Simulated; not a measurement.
# CdBr2 (model cell, started as fluorite): phonons and vibrational spectra, part 2 of 2

The cell of CdBr2 (model cell, started as fluorite) is at rest. What are its phonons? After the zone centre comes a 2×2×2 q mesh on a 8×8×8 k mesh.

DFT PBEsol, scalar-relativistic, plane waves, norm-conserving pseudopotentials.

So far. Step 2 (Zone-centre response): Before it was imposed, the acoustic sum rule was missed by 0.0014 eV/Å² and the charge sum rule by 0.0019 e. Small misses are needed for a sound result but don't prove that mesh and cutoff are converged. The lowest optical mode is real, 56.8 cm⁻¹.

The structure was built from a prototype and need not be the compound's stable phase.

## Step 3: Response at finite wavevector

Stability and thermal properties need the whole zone. Linear response on a 2×2×2 q mesh gives force constants as far as a supercell of that size would, and the tensors from the zone-centre run are typed in so that the long-range dipole term is interpolated apart.

input.yaml reads:

```yaml
crystal:
  lattice:
    - [0.0, 3.4304715765, 3.4304715765]
    - [3.4304715765, 0.0, 3.4304715765]
    - [3.4304715765, 3.4304715765, 0.0]
  atoms:
    - { symbol: Cd, position: [0.0, 0.0, 0.0] }
    - { symbol: Br, position: [0.25, 0.25, 0.25] }
    - { symbol: Br, position: [0.75, 0.75, 0.75] }
kpoints:
  mp_grid: { grid: [8, 8, 8] }
hamiltonian:
  xc: pbesol
  pseudopotentials: { kind: nc }
scf:
  occupations: { method: fixed }
output:
  eigenvalues: true
phonons:
  method: dfpt
  qmesh: [2, 2, 2]
  temperatures: { t_max: 1000, t_step: 50 }
  qpath:
    path:
      - [[0.0, 0.0, 0.0], [0.5, 0.0, 0.5], [0.625, 0.25, 0.625]]
      - [[0.375, 0.375, 0.75], [0.0, 0.0, 0.0], [0.5, 0.5, 0.5], [0.5, 0.25, 0.75], [0.5, 0.0, 0.5]]
    npoints: 10
  non_analytic_term:
    high_frequency_dielectric_tensor: [[5.9867, 0.0, 0.0], [0.0, 5.9867, 0.0], [0.0, 0.0, 5.9867]]
    born_effective_charges:
      - { species: Cd, tensor: [[3.0645, 0.0, 0.0], [0.0, 3.0645, 0.0], [0.0, 0.0, 3.0645]] }
      - { species: Br, tensor: [[-1.5322, 0.0, 0.0], [0.0, -1.5322, 0.0], [0.0, 0.0, -1.5322]] }
      - { species: Br, tensor: [[-1.5322, 0.0, 0.0], [0.0, -1.5322, 0.0], [0.0, 0.0, -1.5322]] }
    source: "zone-centre run at this cell"
```

Run with:

```console
$ dft run input.yaml --threads 4 --pin off --max-ram 7168MiB --backend cpu --events-out ev --progress --plain --runs-dir out
```

Numbers of over 12 decimals in the logs are rounded to 6 here.

The log of the run:

```text
Warning: phonons: the dynamical matrix that this run interpolates holds no multipole term above the dipole-dipole one, and a site of this crystal is no centre of inversion, so its interpolated transverse optical and acoustic branches and sound speeds can stay off near Gamma, and the density of states and the thermodynamics with them. What a run solves at a wave vector of phonons.qpoints, Gamma apart, where the deck admits one, is free of this, and under fd what a larger phonons.supercell samples
[...]
Crystal: 3 atoms, lattice volume = 80.741 Å³
Basis set: ecut = 1387.780699 eV, 9409 PW (Γ), exchange–correlation on 120×120×120 points (8 copies of the dense FFT grid, shifted against one another)
Bands: 21, of which v1, the nominal top of the filled ones, is band 17 counted from 1 (16 counted from 0)
Symmetry: 48 space group operations
k-points: 29 of 512
[...]
SCF iter   1: F=—  HF=-5625.681653 eV  |F-HF|=—  |Δ(HF+E_count)|=         —  Δρ=6.39e-2  dr2=2.91e0  ethr=3.10e-3  ⟨swp⟩=6.0  Hψ=2855  notcnv=0  defer=45
[...]
SCF iter   9: F=-5624.646747 eV  HF=-5624.646747 eV  |F-HF|=2.73e-12  |Δ(HF+E_count)|=  1.16e-10  Δρ=4.84e-8  dr2=1.04e-12  ethr=1.00e-12  ⟨swp⟩=11.5  Hψ=4478  notcnv=0
SCF 1 converged in 9 iterations: F = -5624.646747 eV  dr2 = 1.04e-12
NSCF: frozen V_eff on 29 k-points
[...]
DFPT response loops at q = (0, 0, 0) (fractional): preconditioner auto → Resta (q_TF=auto, 2.362 Å⁻¹)  ε∞=15.1 (no band partly filled); β = 1.00, the filter's whole step (`scf.mixing.beta` (0.50) is not read by the response loops at its default; to damp them type it under 1.00, their step now; it binds the ground state too); Broyden in place of MSR1
[...]
SCF converged after 9 iterations
Free energy (F): -5624.646747 eV
[...]
Internal energy: -5624.646747 eV  (E = F + TS)
E sigma→0 (E₀):  -5624.646747 eV
Fermi energy:    5.878108 eV
[...]
--- Band table (eV; the first three rows and the last of 29) ---
  k-point 0: bands = [... 13 lower, 3.6323, 4.8825, 4.8825, 4.8825, 6.1428, 10.3935, 10.3935, 10.3935]
  k-point 1: bands = [... 13 lower, 3.6047, 4.3108, 4.7855, 4.7855, 6.9713, 10.4957, 10.6281, 10.6281]
  k-point 2: bands = [... 13 lower, 3.5471, 3.7926, 4.5555, 4.5555, 8.0277, 11.0822, 11.2758, 11.2758]
  k-point 28: bands = [... 13 lower, 3.6509, 3.6509, 5.7013, 5.8781, 8.3640, 12.0139, 12.7475, 12.7475]
--- Phonons (Γ-DFPT): 2 representative perturbations + reference (Σ response iterations 5) ---
  ASR residual: 2.768e-4 → 0.000e0 eV/Å²; symmetrization residual: 3.065e-5 eV/Å²
  ASR residual per site (eV/Å²): 2.77e-4 8.62e-5 8.62e-5
  Γ frequencies (cm⁻¹): 0.00 0.00 0.00 56.80 56.80 56.80 119.62 119.62 119.62
--- Phonons (arbitrary-q DFPT): 3 irreducible q on the 2×2×2 mesh ---
  q = [0.0000, 0.0000, 0.0000] (star 1, of the zone-centre solve; hermiticity 2.67e-5, symmetrization 5.35e-14): -0.00 0.00 0.00 56.80 56.80 56.80 119.62 119.62 119.62
  q = [0.0000, 0.0000, -0.5000] (star 4, 2 solved perturbations on 150 of 512 k-point pairs; hermiticity 1.01e-6, symmetrization 6.20e-8, the responses' own estimated error 1.2e-4 eV/Å²): 30.63 30.63 68.43 94.40 94.40 102.85 102.85 110.58 113.58
  q = [0.0000, -0.5000, -0.5000] (star 3, 4 solved perturbations in 308 linear systems a pass and spin channel, the states on 95 of 512 k-point pairs; hermiticity 1.43e-6, symmetrization 1.06e-8, the responses' own estimated error 1.2e-4 eV/Å²): -109.51 -74.84 -74.84 21.83 21.83 111.81 144.18 144.18 158.38
  sum rule: each row above includes the acoustic sum rule's correction from the zone centre's row sums; it moved no ω² by more than (0.82 cm⁻¹)²
  mesh force constants: q→R imaginary residual 1.10e-16; ASR residual 2.768e-4 → 0.000e0 eV/Å²; symmetrization residual 1.776e-15 eV/Å²
  interpolated dispersion: 63 rows × 9 modes
  density of states and harmonic sums: on the 16×16×16 q-mesh, interpolated from the force constants of a 2×2×2 supercell (with the dipole–dipole term of supplied tensors)
  largest difference from the sums on the solved wave vectors: F 2.84e-3 eV, S 8.77e-6 and C_V 5.92e-6 eV/K
  zero-point energy: 0.040335 eV/cell   skipped modes (ω ≤ 0): 226, of them read as no rigid motion or as one in doubt: 223 (1.568e0 modes/cell left out, lowest -109.51 cm⁻¹)   left out of the sums: 1.74e-1 of the cell's modes: C_V's classical limit lies that fraction below 3 k_B per atom; for a crystal, a wire or a layer, F and S can be off by more, and a phonons.interpolated_qmesh denser along its periods is the remedy for the sampling
```

Wall time 2.8 min (4 threads of Arm Neoverse V2, shared host); peak memory 3 GiB; 11 min of CPU time.

This step gave:

| Item | Value |
| --- | --- |
| sum-rule residual before enforcement | 2.77e-4 eV/Å² |
| lowest frequency on the path | -109.5 cm⁻¹ |
| highest frequency on the path or at a solved wavevector | 158.4 cm⁻¹ |
| lowest mode on the q mesh (acoustic modes at Γ apart) | -109.5 cm⁻¹ |

Frequencies (cm⁻¹) solved at each irreducible wavevector; negative means imaginary. Frequencies by wavevector, by row:

```csv
q in reciprocal lattice units,star,mode 1,mode 2,mode 3,mode 4,mode 5,mode 6,mode 7,mode 8,mode 9
0 0 0,1,0,0,0,56.8,56.8,56.8,119.6,119.6,119.6
0 0 -0.5,4,30.6,30.6,68.4,94.4,94.4,102.8,102.8,110.6,113.6
0 -0.5 -0.5,3,-109.5,-74.8,-74.8,21.8,21.8,111.8,144.2,144.2,158.4
```

Interpolated from a 2×2×2 q mesh, with the LO-TO term (at Γ the limit along the path; where Γ stands inside the path, tables give the limit on arrival). Phonon branches along the path, in cm⁻¹:

```csv
point,branch 1,branch 2,branch 3,branch 4,branch 5,branch 6,branch 7,branch 8,branch 9
Γ,0,0,0,57,57,120,120,120,133
halfway,-41,-41,32,32,46,84,136,136,144
X,-110,-75,-75,22,22,112,144,144,158
halfway,-106,-68,-67,24,32,107,142,142,158
U,-96,-43,-39,30,49,92,135,137,157
jump to K,-96,-43,-39,30,49,92,135,137,157
halfway,-41,38,40,62,90,98,100,124,141
Γ,0,0,0,57,57,120,120,120,133
halfway,30,30,44,67,67,116,116,116,125
L,31,31,68,94,94,103,103,111,114
halfway,-52,-39,29,58,74,97,99,141,145
W,-92,-85,22,75,75,93,93,152,156
halfway,-103,-78,-35,22,43,102,132,147,158
X,-110,-75,-75,22,22,112,144,144,158
```

The phonon branches as a text plot (rows in cm⁻¹):

```
    153 |       ***************                        **********
    142 |   ***************    **                    ***      ***
    130 |*******          *****  ***********       **        *
    119 |***                *  **   ************* **        *
    108 |  *      ******     **  ***          ******       *  ***
     97 |   *   **      ***    **                ********** **
     86 |      *           *   **              ** *        *
     75 |    **              **  *           **    *********
     64 |                  ****** ***     *** ******  ***  *
     52 |****             * ***  *********   *      **      **
     41 |  * ***        **  ********       **      **         *
     30 |      **      *****      ***     ***************      *
     19 | *      *******   *         *   **              ********
      8 |                               *
     -3 |**                          ***
    -15 |  *                        *
    -26 |   *                     **                 *
    -37 |    ***          *     **                    *
    -48 |       *        **    *                      *       *
    -59 |        *      *                              *
    -70 |         ******     **                        **      **
    -82 |        *          *                           *******
    -93 |         **      **                             ****
   -104 |           ******                                   ****
         Γ           X  U|K            Γ         L        W     X
```

Tetrahedra on a 16×16×16 mesh, mean over bins of 5 cm-1. Interpolated from a 2×2×2 q mesh. Phonon density of states against wavenumber; read off at these points:

```csv
wavenumber (cm⁻¹),phonon density of states (1/cm⁻¹/cell)
-108,0.00224
-92,0.0115
-82,0.0134
-68,0.0238
-58,0.0214
-42,0.0169
-32,0.0154
-18,0.0116
-8,0.0108
8,0.0111
18,0.0137
32,0.0692
42,0.0553
58,0.0501
68,0.0448
72,0.0538
82,0.0477
88,0.0638
92,0.0422
108,0.0420
118,0.0386
132,0.0726
142,0.0813
158,0.0274
```

The partial phonon density of states has structure finer than the step of the table below, so its rows give means over 10 cm⁻¹, whole bins alone (the curve runs from -118 to 173 cm⁻¹). Peaks (cm⁻¹: height): Br -65.3: 0.0257, 141.9: 0.0782; Cd 28.2: 0.0655, 72.2: 0.0302.

Phonopy on the run's constants, 15x15x15 mesh, Gaussian sigma 2.1 cm-1. Interpolated from a 2×2×2 q mesh. Partial phonon density of states against wavenumber; means over each step; values in 1/cm⁻¹/cell:

```csv
wavenumber (cm⁻¹),Br,Cd
-110,0.00168,0
-100,0.00737,0
-90,0.0119,1.1e-6
-80,0.0174,1.1e-5
-70,0.0229,5.1e-5
-60,0.0232,2.1e-4
-50,0.0176,5.6e-4
-40,0.0164,0.00129
-30,0.0153,0.00235
-20,0.00844,0.00373
-10,0.00379,0.00192
0,5.0e-4,5.4e-4
10,0.00486,0.00449
20,0.00730,0.0271
30,0.0102,0.0630
40,0.0154,0.0411
50,0.0190,0.0313
60,0.0201,0.0235
70,0.0233,0.0261
80,0.0228,0.0251
90,0.0263,0.0198
100,0.0263,0.0112
110,0.0294,0.00403
120,0.0444,0.00282
130,0.0611,0.00555
140,0.0729,0.00327
150,0.0551,0.00114
160,0.0149,1.2e-4
```

Symmetry leaves 3 wavevectors to solve. The lowest mode among them, the acoustic zeros apart, lies at q = (0, -0.5, -0.5) and is imaginary, 109.5i cm⁻¹, so the energy falls along it.

## Step 4: Isotope substitution, element Br, natural mass 79.904 amu

An isotope changes the mass and not the force constants, so no new electronic calculation is needed; the shifts show which modes move this element.

The same force constants with the mass of Br changed from 79.904 to 80.916 u (phonopy, no LO-TO term). Both lists are sorted by frequency; levels can cross, so a row need not hold one and the same mode. Modes under 3 cm⁻¹ are left out. Isotope shifts, by row:

```csv
q,rank,natural mass (cm⁻¹),changed mass (cm⁻¹)
0 0 0,4,56.8,56.65
0 0 0,5,56.8,56.65
0 0 0,6,56.8,56.65
0 0 0,7,119.6,118.9
0 0 0,8,119.6,118.9
0 0 0,9,119.6,118.9
0 0 -0.5,1,30.63,30.63
0 0 -0.5,2,30.63,30.63
0 0 -0.5,3,68.43,68.34
0 0 -0.5,4,94.4,93.81
0 0 -0.5,5,94.4,93.81
0 0 -0.5,6,102.8,102.2
0 0 -0.5,7,102.8,102.2
0 0 -0.5,8,110.6,110
0 0 -0.5,9,113.6,112.9
0 -0.5 -0.5,1,-109.5,-108.8
0 -0.5 -0.5,2,-74.84,-74.37
0 -0.5 -0.5,3,-74.84,-74.37
0 -0.5 -0.5,4,21.83,21.83
0 -0.5 -0.5,5,21.83,21.83
0 -0.5 -0.5,6,111.8,111.8
0 -0.5 -0.5,7,144.2,143.3
0 -0.5 -0.5,8,144.2,143.3
0 -0.5 -0.5,9,158.4,157.4
```

A mode of this element alone would shift by -0.63 %. The highest zone-centre frequency without the field goes from 119.6 to 118.9 cm⁻¹ (-0.6 %). The product of the frequency ratios over all optical modes at Γ is 0.974; the product rule, (m/m′)^(3k/2) (M′/M)^(3/2) with k = 2 such atoms and M the mass of the cell, gives 0.974.

## Step 5: Another isotope, element Cd, natural mass 112.414 amu

The same for Cd, from 112.41 to 115.90 u.

A mode of this element alone would shift by -1.52 %. The highest zone-centre frequency without the field goes from 119.6 to 119.6 cm⁻¹ (+0.0 %). The product of the frequency ratios over all optical modes at Γ is 0.973; the product rule, (m/m′)^(3k/2) (M′/M)^(3/2) with k = 1 such atoms and M the mass of the cell, gives 0.974.

## Step 6: Summary of results

| Property | Result |
| --- | --- |
| space group (within 0.01 Å) | Fm-3m |
| volume per atom | 26.9 Å³ |
| gap on the k-mesh | 0.265 eV |
| highest optical mode at the zone centre (no LO-TO term) | 120 cm⁻¹ |
| top of the zone-centre spectrum with the field | 133 cm⁻¹ |
| lowest optical zone-centre mode | 56.8 cm⁻¹ |
| mean high-frequency dielectric constant | 5.99 |
| mean static dielectric constant | 32.9 |
| largest Born charge (third of the trace) | 3.06 e |
| lowest mode on the q mesh (acoustic modes at Γ apart) | -110 cm⁻¹ |
| highest frequency on the path or at a solved wavevector | 158 cm⁻¹ |
| imaginary modes on the 2×2×2 q mesh | yes |

In words: Modes are clearly imaginary (beyond 10i cm⁻¹) at 1 of the 3 irreducible wavevectors, most at q = (0, -0.5, -0.5) (109.5i cm⁻¹), so this structure is not a minimum of the energy. Without the field, the optical modes at Γ span 57 to 120 cm⁻¹. The highest mode in this list at Γ, 119.6 cm⁻¹, is mostly motion of Br (100 % of the kinetic energy). With the macroscopic field of the longitudinal modes the top of the zone-centre spectrum lies at 133 cm⁻¹, against 120 cm⁻¹ without it. Lattice motion raises the mean dielectric constant from 5.987 to 32.87. The strongest infrared line is at 57 cm⁻¹. With the field response the log warns that the k mesh is coarse for the force constants too, so the frequencies may not be converged. The program warns that the interpolation holds no quadrupole term, so branches close to Γ can be off in this crystal. The starting cell was built on a prototype and not taken from a measurement, so the phase need not exist. These are harmonic frequencies at zero temperature: anharmonic shifts, linewidths and thermal expansion are left out.

[Logs are printed without paths, hosts, clocks, repeated set-up lines and the standing remarks that a program may print on its own settings, such as how far it seeks lower states.]

[Hosts, paths, dates, database ids (printed as entryN), source tags and the programs' standing remarks are cut or masked in the printed files.]
